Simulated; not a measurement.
# 3-layer 1T-SbSBr (AA) in a perpendicular field, part 2 of 4

What dipole does a perpendicular field induce in the 3-layer 1T-SbSBr (AA), and does the gap follow? A positive field points along +c.

Plane-wave DFT, PBEsol-D3(BJ), built-in PAW (the session's first sound run).

So far. Step 2 (Relaxing the slab): The lattice constant a goes from 4.056 to 3.874 Å.

## Step 3: Atoms held, field 0, start network

A sawtooth potential applies the field, turning back in the middle of the vacuum. With the dipole correction the typed value is the field outside the slab. The induced dipole is small, so the SCF threshold is tight.

The cell differs from the one that the last finished run ended in (c 60.205 → 33.306 Å).

input.yaml

```yaml
crystal:
  lattice:
    - [3.8741611837, 0.0, 0.0]
    - [-1.9370805918, 3.3551220034, 0.0]
    - [0.0, 0.0, 33.3055821623]
  atoms:
    - { symbol: Br, position: [0.6666666667, 0.3333333333, 0.2702249718] }
    - { symbol: Sb, position: [0.0, 0.0, 0.3281281649] }
    - { symbol: S, position: [0.3333333333, 0.6666666667, 0.370332934] }
    - { symbol: Br, position: [0.6666666667, 0.3333333333, 0.4501626162] }
    - { symbol: Sb, position: [0.0, 0.0, 0.5079205283] }
    - { symbol: S, position: [0.3333333333, 0.6666666667, 0.5499900769] }
    - { symbol: Br, position: [0.6666666667, 0.3333333333, 0.6298456667] }
    - { symbol: Sb, position: [0.0, 0.0, 0.6876556024] }
    - { symbol: S, position: [0.3333333333, 0.6666666667, 0.7297750282] }
kpoints:
  mp_grid: { grid: [12, 12, 1] }
  band_path:
    path: [[0, 0, 0], [0.5, 0, 0], [0.33333333, 0.33333333, 0], [0, 0, 0]]
    npoints: 16
hamiltonian:
  xc: pbesol
  dispersion: d3bj
scf:
  occupations: { method: fermi_dirac, width: 0.05 }
  convergence: { dr2_threshold: 1.0e-10 }
efield:
  axis: 3
  dipole_correction: true
  ramp_position: 0.97
  ramp_width: 0.06
  amplitude: 0
output:
  dos: { projected: true, e_range: [-6, 5] }
  bader: true
  write_potential: true
  write_density: true
  volumetric_format: npy
  elf: true
```

On the command line:

```sh
dft run input.yaml --threads 4 --pin off --max-ram 12288MiB --backend cpu --events-out ev --progress --plain --runs-dir out
```

Numbers of over 12 decimals in the logs are rounded to 6 here.

Log:

```text
[...]
Crystal: 9 atoms, lattice volume = 432.915 Å³
Basis set: ecut = 420 eV, 8559 PW (Γ)
Bands: 51, of which v1, the nominal top of the filled ones, is band 42 counted from 1 (41 counted from 0)
Symmetry: 6 space group operations
[...]
k-points: 19 of 144 (time reversal used)
[...]
SCF iter   1: F=—  HF=-30094.168681 eV  |F-HF|=—  |Δ(HF+E_count)|=         —  Δρ=3.14e-3  dr2=1.06e-1  ethr=1.77e-3  p=0.013 e·Å  D=5.42e-3 V/Å  ΔV_dip=-0.18 eV  dr2_dipole=2.67e-2  V_vac-E_F(+/−)=5.18/5.36 eV  ⟨swp⟩=14.6  Hψ=5338  notcnv=0
efield: sawtooth ramp at fractional position 0.9700 (set: `efield.ramp_position`, or a place that a band, a saddle search or an elastic batch's reference lends), width 0.0600; the density the first Hamiltonian is built on has a dipole p = 0.013 e·Å; the dipole correction subtracts the counter field D = 5.42e-3 V/Å, which shifts the + side's vacuum level by -0.18 eV against the − side's; the planar-averaged density in the ramp window peaks in size at 8.3e-6 e/Å³
[...]
SCF iter   2: F=—  HF=-30094.163844 eV  |F-HF|=—  |Δ(HF+E_count)|=   4.84e-3  Δρ=2.10e-3  dr2=1.14e-1  ethr=1.27e-4  p=0.062 e·Å  D=2.60e-2 V/Å  ΔV_dip=-0.87 eV  dr2_dipole=6.32e-2  V_vac-E_F(+/−)=4.71/5.58 eV  ⟨swp⟩=3.3  Hψ=1793  notcnv=0  defer=25
[...]
SCF iter  14: F=-30094.150082 eV  HF=-30094.150082 eV  |F-HF|=1.24e-10  |Δ(HF+E_count)|=  1.46e-11  Δρ=6.63e-8  dr2=8.98e-11  ethr=1.00e-12  p=0.023 e·Å  D=9.57e-3 V/Å  ΔV_dip=-0.32 eV  dr2_dipole=3.70e-11  V_vac-E_F(+/−)=5.00/5.32 eV  ⟨swp⟩=6.8  Hψ=2389  notcnv=0
SCF 1 converged in 14 iterations: F = -30094.150082 eV  dr2 = 8.98e-11
[...]
NSCF: frozen V_eff on 49 k-points
efield: sawtooth ramp at fractional position 0.9700 (kept from the solve that this one continues, or follows in the run), width 0.0600; the density the first Hamiltonian is built on has a dipole p = 0.023 e·Å; the dipole correction subtracts the counter field D = 9.57e-3 V/Å, which shifts the + side's vacuum level by -0.32 eV against the − side's; the planar-averaged density in the ramp window peaks in size at 4.8e-8 e/Å³
[...]
SCF converged after 14 iterations
Free energy (F): -30094.150082 eV
[...]
Internal energy: -30094.150082 eV  (E = F + TS)
E sigma→0 (E₀):  -30094.150082 eV
Entropy (-TS):   -0.000001 eV (-0.000 meV/atom)
Fermi energy:    1.525745 eV
Dipole field:    D = 0.009568 V/Å  (p = 0.022891 e·Å, saw-weighted, corrected)
Work function:   Φ+ = 4.9986 eV   Φ− = 5.3173 eV
Levels:          The Fermi level and band energies are counted from a zero that moves with the ramp; work functions are not
[...]
--- Band table (eV; the first three rows and the last of 19) ---
  k-point 0: bands = [... 38 lower, -0.6133, -0.2206, 0.3298, 0.7428, 2.0500, 2.1263, 2.2493, 3.0503, ... 5 higher]
  k-point 1: bands = [... 38 lower, -0.5867, 0.1972, 0.5792, 0.8653, 2.2164, 2.3633, 2.5021, 3.0769, ... 5 higher]
  k-point 2: bands = [... 38 lower, -0.5901, 0.4341, 0.6363, 0.8606, 2.4400, 2.6794, 2.9173, 3.3276, ... 5 higher]
  k-point 18: bands = [... 38 lower, -0.8369, -0.2282, 0.1938, 0.5953, 3.2348, 3.7374, 3.7588, 4.1720, ... 5 higher]
--- Bader charges: 9 sites ---
  site symbol  charge [e]  shift [e]
     0     Br     -0.4662     0.0000
     1     Sb      1.2011     0.0008
     2      S     -0.7325     0.0008
     3     Br     -0.4601     0.0000
     4     Sb      1.1919     0.0008
     5      S     -0.7317     0.0008
     6     Br     -0.4607     0.0000
     7     Sb      1.1998     0.0008
     8      S     -0.7416     0.0008
  estimated error of the sums over rays = 4.9e-4 e
```

Wall time 18 s (4 threads of AMD EPYC 9R45 (Zen 5), shared host); peak memory 1.3 GiB.

Reading the cycles: dr2 is the Hartree energy of the density residual (eV), the measure of convergence; HF is the Harris–Foulkes estimate of the energy, which meets the free energy F at convergence.

Numbers from this step:

```yaml
dipole_along_the_normal: 0.02289 e·Å
gap_along_the_path: 1.175 eV
smallest_direct_gap_along_the_path: 1.293 eV
step_between_the_vacuum_levels: -0.3187 eV
ionisation_energy_upper_face: 5.649 eV
electron_affinity_upper_face: 4.474 eV
ionisation_energy_lower_face: 5.968 eV
gap_the_smaller_of_path_and_mesh: 1.175 eV
```

Running mean over a fixed 2.5 Å (it still follows the layers) of the planar mean; the ramp of the sawtooth is left out. Table of electron's electrostatic potential energy less the Fermi level by z:

| z (Å) | electron's electrostatic potential energy less the Fermi level (eV) |
| --- | --- |
| 3.5 | 5.32 |
| 4.0 | 5.32 |
| 4.5 | 5.32 |
| 5.0 | 5.32 |
| 5.5 | 5.31 |
| 6.0 | 5.30 |
| 6.5 | 5.22 |
| 7.0 | 4.82 |
| 7.5 | 3.15 |
| 8.0 | 0.521 |
| 8.5 | -1.40 |
| 9.0 | -2.76 |
| 9.5 | -4.54 |
| 10.0 | -5.37 |
| 10.5 | -5.08 |
| 11.0 | -5.34 |
| 11.5 | -5.80 |
| 12.0 | -4.62 |
| 12.5 | -2.46 |
| 13.0 | -0.592 |
| 13.5 | -0.0906 |
| 14.0 | -0.861 |
| 14.5 | -1.84 |
| 15.0 | -3.02 |
| 15.5 | -4.77 |
| 16.0 | -5.57 |
| 16.5 | -5.25 |
| 17.0 | -5.51 |
| 17.5 | -5.93 |
| 18.0 | -4.69 |
| 18.5 | -2.53 |
| 19.0 | -0.688 |
| 19.5 | -0.232 |
| 20.0 | -1.01 |
| 20.5 | -1.99 |
| 21.0 | -3.19 |
| 21.5 | -4.93 |
| 22.0 | -5.67 |
| 22.5 | -5.35 |
| 23.0 | -5.64 |
| 23.5 | -6.03 |
| 24.0 | -4.72 |
| 24.5 | -2.46 |
| 25.0 | -0.190 |
| 25.5 | 2.02 |
| 26.0 | 3.86 |
| 26.5 | 4.75 |
| 27.0 | 4.95 |
| 27.5 | 4.99 |
| 28.0 | 5.00 |
| 28.5 | 5.00 |
| 29.0 | 5.00 |
| 29.5 | 5.00 |
| 30.0 | 5.00 |

The density of states has structure finer than the step of the table below, so its rows give means over 0.2 eV, whole bins alone (the curve runs from -6 to 1.55 eV). Peaks (eV: height): -3.35: 15.9, -2.97: 19.5, -2.86: 17.4, -2.64: 13.4, -2.58: 16.0, -2.39: 16.9, -2.11: 21.4.

The density of states by energy, zero at the Fermi level of the run, which the smearing sets inside the gap; means over each step:

| energy (eV) | density of states (states/eV a cell) |
| --- | --- |
| -5.8 | 5.04 |
| -5.6 | 5.00 |
| -5.4 | 6.37 |
| -5.2 | 6.08 |
| -5.0 | 5.57 |
| -4.8 | 6.72 |
| -4.6 | 6.37 |
| -4.4 | 8.66 |
| -4.2 | 8.25 |
| -4.0 | 8.42 |
| -3.8 | 6.15 |
| -3.6 | 6.42 |
| -3.4 | 8.70 |
| -3.2 | 7.62 |
| -3.0 | 10.5 |
| -2.8 | 10.7 |
| -2.6 | 11.0 |
| -2.4 | 12.6 |
| -2.2 | 5.82 |
| -2.0 | 1.12 |
| -1.8 | 1.92 |
| -1.6 | 4.33 |
| -1.4 | 5.98 |
| -1.2 | 6.69 |
| -1.0 | 5.84 |
| -0.8 | 2.82 |
| -0.6 | 0.672 |
| -0.4 | 0 |
| -0.2 | 0 |
| 0.0 | 0 |
| 0.2 | 0 |
| 0.4 | 0 |
| 0.6 | 0.252 |
| 0.8 | 0.808 |
| 1.0 | 2.75 |
| 1.2 | 3.85 |
| 1.4 | 5.40 |

Projected DOS per atom over height of the atomic layer and energy from the Fermi level. Layers: Br Sb S Br Sb S Br Sb S from below.

Ten even steps from '0' (0.00 states/eV) to '9' (2.90 states/eV), each cell a mean:
```
030031141
010020020
000000000
000000000
000000000
000000000
001000000
213213112
212213213
000101112
301100000
906805402
604603905
503413605
312413414
312312212
323323323
222322423
222222322
111222222
232222221
011121222
```
Columns: height of the atomic layer (Å) from 9 to 24.3 (not evenly spaced); rows upwards: energy from the Fermi level (eV) from -5.96 to 1.51.

Electronic bands along the path, in eV, zero at the Fermi level of the run, which the smearing sets inside the gap:

| point | band 39 | band 40 | band 41 | band 42 | band 43 | band 44 | band 45 | band 46 |
| --- | --- | --- | --- | --- | --- | --- | --- | --- |
| Γ | -2.14 | -1.75 | -1.20 | -0.78 | 0.52 | 0.60 | 0.72 | 1.52 |
| halfway | -2.18 | -1.47 | -1.13 | -0.82 | 0.97 | 1.29 | 1.62 | 2.20 |
| M | -2.35 | -2.05 | -1.85 | -1.43 | 0.98 | 1.28 | 1.52 | 2.37 |
| halfway | -2.44 | -1.55 | -1.37 | -1.25 | 1.73 | 1.84 | 2.07 | 2.25 |
| K | -2.36 | -1.75 | -1.33 | -0.93 | 1.71 | 2.21 | 2.23 | 2.65 |
| halfway | -2.19 | -1.10 | -0.99 | -0.83 | 1.60 | 1.73 | 1.78 | 2.07 |
| Γ | -2.14 | -1.75 | -1.20 | -0.78 | 0.52 | 0.60 | 0.72 | 1.52 |

Valence density in the ca plane at fractional y = 0.000, with atoms of Sb within 0.2 Å of it. It is the smooth field of the valence electrons, not physical close to the nuclei.

Ten steps, logarithmic in the rise over the least value, from '0' (0 e/Å³) to '9' (19 e/Å³), each cell a mean:
```
00000000000000001247974210000000013688631000
00000000000000001134542110000000012355321000
00000000000000111112221110000001111222211100
00000000000001111111111111000111111111111110
00000000000001222100011221100112211001112110
00000000000001221110111111100112211001112110
00000000000001111111111111000011111111111110
00000000000000001123332110000000111233221000
00000000000000001236763110000000012577521000
00000000000000001258984210000000013699731000
```
Columns run along c (16.0 Å, from fractional 0.11 to 0.59 of the cell), rows up along a (3.9 Å). Atoms in or near the plane, at fractional coordinates: Sb at (0.33, 0.00), Sb at (0.51, 0.00).

ELF in the ca plane at fractional y = 0.000, with atoms of Sb within 0.2 Å of it. It is the smooth field of the valence electrons, not physical close to the nuclei.

Values, 6 rows by 16 columns, each cell a mean:
```
0.00 0.00 0.00 0.00 0.03 0.08 0.35 0.12 0.27 0.06 0.02 0.08 0.35 0.12 0.27 0.06
0.00 0.00 0.00 0.03 0.28 0.46 0.30 0.34 0.40 0.26 0.14 0.44 0.30 0.34 0.40 0.26
0.00 0.00 0.00 0.09 0.56 0.78 0.36 0.19 0.61 0.50 0.28 0.77 0.36 0.19 0.61 0.49
0.00 0.00 0.00 0.07 0.51 0.73 0.33 0.24 0.56 0.45 0.25 0.72 0.33 0.24 0.56 0.45
0.00 0.00 0.00 0.02 0.17 0.30 0.32 0.32 0.34 0.17 0.09 0.29 0.32 0.32 0.34 0.17
0.00 0.00 0.00 0.00 0.01 0.07 0.34 0.04 0.26 0.05 0.01 0.06 0.35 0.04 0.27 0.05
```
Columns run along c (16.0 Å, from fractional 0.11 to 0.59 of the cell), rows up along a (3.9 Å). Atoms in or near the plane, at fractional coordinates: Sb at (0.33, 0.00), Sb at (0.51, 0.00).

Electrostatic potential energy in the ca plane at fractional y = 0.000, with atoms of Sb within 0.2 Å of it. With pseudopotentials it is smooth inside the atoms' cores, unlike the true potential.

Values in eV, 6 rows by 16 columns, each cell a mean:
```
  7   7   7   7   7   7   6   3 -19 -25  -2   6   6   2 -21 -24
  7   7   7   7   7   7   6   4  -5  -9   2   6   5   3  -6  -8
  7   7   7   7   7   7   4   2   3   2   1   5   4   2   3   2
  7   7   7   7   7   7   4   2   2   1   2   5   4   2   2   1
  7   7   7   7   7   7   6   4 -10 -15   1   6   6   3 -11 -14
  7   7   7   7   7   7   6   3 -21 -26  -3   6   6   2 -23 -25
```
Columns run along c (16.0 Å, from fractional 0.06 to 0.54 of the cell; values clipped at the 3rd and 97th percentile), rows up along a (3.9 Å). Atoms in or near the plane, at fractional coordinates: Sb at (0.33, 0.00), Sb at (0.51, 0.00).

The gap is 1.17 eV, with the valence edge 5.65 eV and the conduction edge 4.47 eV under the upper vacuum level. Spin-orbit coupling, left out in this run, matters for the bands of elements this heavy.

## Step 4: Atoms held, field 0.05 V/Å

input.yaml, as its differences from that of step 3:

```diff
@@ -31,6 +31,4 @@
   ramp_width: 0.06
-  amplitude: 0
+  amplitude: 0.05
 output:
-  dos: { projected: true, e_range: [-6, 5] }
-  bader: true
   write_potential: true
@@ -38,2 +36 @@
   volumetric_format: npy
-  elf: true
```

Log:

```text
[...]
Crystal: 9 atoms, lattice volume = 432.915 Å³
Basis set: ecut = 420 eV, 8559 PW (Γ)
Bands: 51, of which v1, the nominal top of the filled ones, is band 42 counted from 1 (41 counted from 0)
Symmetry: 6 space group operations
[...]
k-points: 19 of 144 (time reversal used)
[...]
k-point 0: bands = [... 38 lower, -0.6527, -0.1954, 0.3319, 0.7386, 2.0547, 2.1237, 2.2406, 3.0763, ... 5 higher]
  k-point 1: bands = [... 38 lower, -0.6244, 0.2196, 0.5799, 0.8542, 2.2412, 2.3604, 2.4780, 3.1084, ... 5 higher]
  k-point 2: bands = [... 38 lower, -0.6244, 0.4589, 0.6378, 0.8401, 2.4574, 2.6777, 2.9053, 3.3461, ... 5 higher]
  k-point 18: bands = [... 38 lower, -0.8438, -0.2179, 0.1951, 0.5827, 3.2485, 3.7455, 3.7586, 4.1725, ... 5 higher]
[key lines of the parts left out:]
SCF converged after 17 iterations
Free energy (F): -30094.152624 eV
Fermi energy:    1.518805 eV
Dipole field:    D = 0.032916 V/Å  (p = 0.078749 e·Å, saw-weighted, corrected)
```

It took 8.5 s on 4 threads; peak memory 1.1 GiB; 33 s of CPU time.

The dipole is 0.0787 e·Å, 0.0559 e·Å from its value without field, and the gap 1.196 eV.

## Step 5: Atoms held, field -0.05 V/Å

input.yaml, as its differences from that of step 4:

```diff
@@ -31,3 +31,3 @@
   ramp_width: 0.06
-  amplitude: 0.05
+  amplitude: -0.05
 output:
```

Log:

```text
[...]
Crystal: 9 atoms, lattice volume = 432.915 Å³
Basis set: ecut = 420 eV, 8559 PW (Γ)
Bands: 51, of which v1, the nominal top of the filled ones, is band 42 counted from 1 (41 counted from 0)
Symmetry: 6 space group operations
[...]
k-points: 19 of 144 (time reversal used)
[...]
k-point 0: bands = [... 38 lower, -0.5732, -0.2475, 0.3269, 0.7495, 2.0255, 2.1418, 2.2647, 3.0195, ... 5 higher]
  k-point 1: bands = [... 38 lower, -0.5480, 0.1723, 0.5778, 0.8798, 2.1866, 2.3655, 2.5315, 3.0425, ... 5 higher]
  k-point 2: bands = [... 38 lower, -0.5539, 0.4052, 0.6346, 0.8850, 2.4176, 2.6812, 2.9336, 3.3048, ... 5 higher]
  k-point 18: bands = [... 38 lower, -0.8271, -0.2416, 0.1920, 0.6111, 3.2183, 3.7257, 3.7591, 4.1716, ... 5 higher]
[key lines of the parts left out:]
SCF converged after 16 iterations
Free energy (F): -30094.150334 eV
Fermi energy:    1.527518 eV
Dipole field:    D = -0.013782 V/Å  (p = -0.032973 e·Å, saw-weighted, corrected)
```

The job ended after 8.4 s (4 threads; peak memory 1.2 GiB; 32 s of CPU time).

The dipole is -0.0330 e·Å, -0.0559 e·Å from its value without field, and the gap 1.130 eV.

## Step 6: Single point, field 0.1 V/Å

input.yaml, as its differences from that of step 5:

```diff
@@ -29,5 +29,5 @@
   dipole_correction: true
-  ramp_position: 0.97
-  ramp_width: 0.06
-  amplitude: -0.05
+  ramp_position: 0.9625
+  ramp_width: 0.0706
+  amplitude: 0.1
 output:
```

Log:

```text
[...]
Crystal: 9 atoms, lattice volume = 432.915 Å³
Basis set: ecut = 420 eV, 8559 PW (Γ)
Bands: 51, of which v1, the nominal top of the filled ones, is band 42 counted from 1 (41 counted from 0)
Symmetry: 6 space group operations
[...]
k-points: 19 of 144 (time reversal used)
[...]
k-point 0: bands = [... 38 lower, -0.6872, -0.1689, 0.3364, 0.7402, 2.0375, 2.1421, 2.2423, 3.0978, ... 5 higher]
  k-point 1: bands = [... 38 lower, -0.6564, 0.2419, 0.5830, 0.8501, 2.2601, 2.3605, 2.4657, 3.1370, ... 5 higher]
  k-point 2: bands = [... 38 lower, -0.6516, 0.4810, 0.6424, 0.8284, 2.4714, 2.6799, 2.9017, 3.3616, ... 5 higher]
  k-point 18: bands = [... 38 lower, -0.8444, -0.2080, 0.1990, 0.5770, 3.2623, 3.7529, 3.7618, 4.1766, ... 5 higher]
[key lines of the parts left out:]
SCF converged after 16 iterations
Free energy (F): -30094.157957 eV
Fermi energy:    1.508942 eV
Dipole field:    D = 0.056248 V/Å  (p = 0.134570 e·Å, saw-weighted, corrected)
```

It took 8.4 s on 4 threads; peak memory 1.2 GiB.

The dipole is 0.135 e·Å, 0.112 e·Å from its value without field, and the gap 1.187 eV.

## Step 7: Atoms held, field 0.2 V/Å

input.yaml, as its differences from that of step 6:

```diff
@@ -31,3 +31,3 @@
   ramp_width: 0.0706
-  amplitude: 0.1
+  amplitude: 0.2
 output:
```

Log:

```text
[...]
Crystal: 9 atoms, lattice volume = 432.915 Å³
Basis set: ecut = 420 eV, 8559 PW (Γ)
Bands: 51, of which v1, the nominal top of the filled ones, is band 42 counted from 1 (41 counted from 0)
Symmetry: 6 space group operations
[...]
k-points: 19 of 144 (time reversal used)
[...]
k-point 0: bands = [... 38 lower, -0.7327, -0.1255, 0.3412, 0.7492, 1.9749, 2.1730, 2.2713, 3.1058, ... 5 higher]
  k-point 1: bands = [... 38 lower, -0.6931, 0.2721, 0.5855, 0.8525, 2.2508, 2.3636, 2.4764, 3.1459, ... 5 higher]
  k-point 2: bands = [... 38 lower, -0.6779, 0.4977, 0.6497, 0.8260, 2.4730, 2.6863, 2.9091, 3.3666, ... 5 higher]
  k-point 18: bands = [... 38 lower, -0.8383, -0.2021, 0.2020, 0.5756, 3.2772, 3.7530, 3.7666, 4.1829, ... 5 higher]
[key lines of the parts left out:]
SCF converged after 16 iterations
Free energy (F): -30094.176994 eV
Fermi energy:    1.480697 eV
Dipole field:    D = 0.102894 V/Å  (p = 0.246168 e·Å, saw-weighted, corrected)
```

It took 8.8 s on 4 threads; peak memory 1.2 GiB.

The dipole is 0.246 e·Å, 0.223 e·Å from its value without field, and the gap 1.122 eV.

## Step 8: Single point, field 0.3 V/Å

input.yaml, as its differences from that of step 7:

```diff
@@ -29,6 +29,8 @@
   dipole_correction: true
-  ramp_position: 0.9625
-  ramp_width: 0.0706
-  amplitude: 0.2
+  ramp_position: 0.9603
+  ramp_width: 0.0749
+  amplitude: 0.3
 output:
+  dos: { projected: true, e_range: [-6, 5] }
+  bader: true
   write_potential: true
@@ -36 +38,2 @@
   volumetric_format: npy
+  elf: true
```

Log:

```text
[...]
Crystal: 9 atoms, lattice volume = 432.915 Å³
Basis set: ecut = 420 eV, 8559 PW (Γ)
Bands: 51, of which v1, the nominal top of the filled ones, is band 42 counted from 1 (41 counted from 0)
Symmetry: 6 space group operations
[...]
k-points: 19 of 144 (time reversal used)
[...]
--- Bader charges: 9 sites ---
  site symbol  charge [e]  shift [e]
     0     Br     -0.4819     0.0000
     1     Sb      1.1976     0.0008
     2      S     -0.7228     0.0008
     3     Br     -0.4676     0.0000
     4     Sb      1.1897     0.0008
     5      S     -0.7220     0.0008
     6     Br     -0.4682     0.0000
     7     Sb      1.1985     0.0008
     8      S     -0.7234     0.0008
  estimated error of the sums over rays = 4.8e-4 e
[key lines of the parts left out:]
SCF converged after 15 iterations
Free energy (F): -30094.207188 eV
Fermi energy:    1.460123 eV
Dipole field:    D = 0.149522 V/Å  (p = 0.357723 e·Å, saw-weighted, corrected)
```

The job ended after 17 s (4 threads; peak memory 1.3 GiB; 68 s of CPU time).

The dipole is 0.358 e·Å, 0.335 e·Å from its value without field, and the gap 1.030 eV.

(Continued in part 3 of 4.)

[Logs are printed without paths, hosts, clocks, repeated set-up lines and the standing remarks that a program may print on its own settings, such as how far it seeks lower states.]

[Hosts, paths, dates, database ids (printed as entryN), source tags and the programs' standing remarks are cut or masked in the printed files.]

[Maps of the electrostatic potential energy from the program leave out the sawtooth potential of an applied field or a dipole correction, so their vacuum need not be flat; planar profiles and work functions include it.]

[The density of states shown here was stored with 400 of the rows of the run's finer table, so its peaks can read low, often by over a quarter, or be missed, and its means over a window can be off by a tenth or more.]
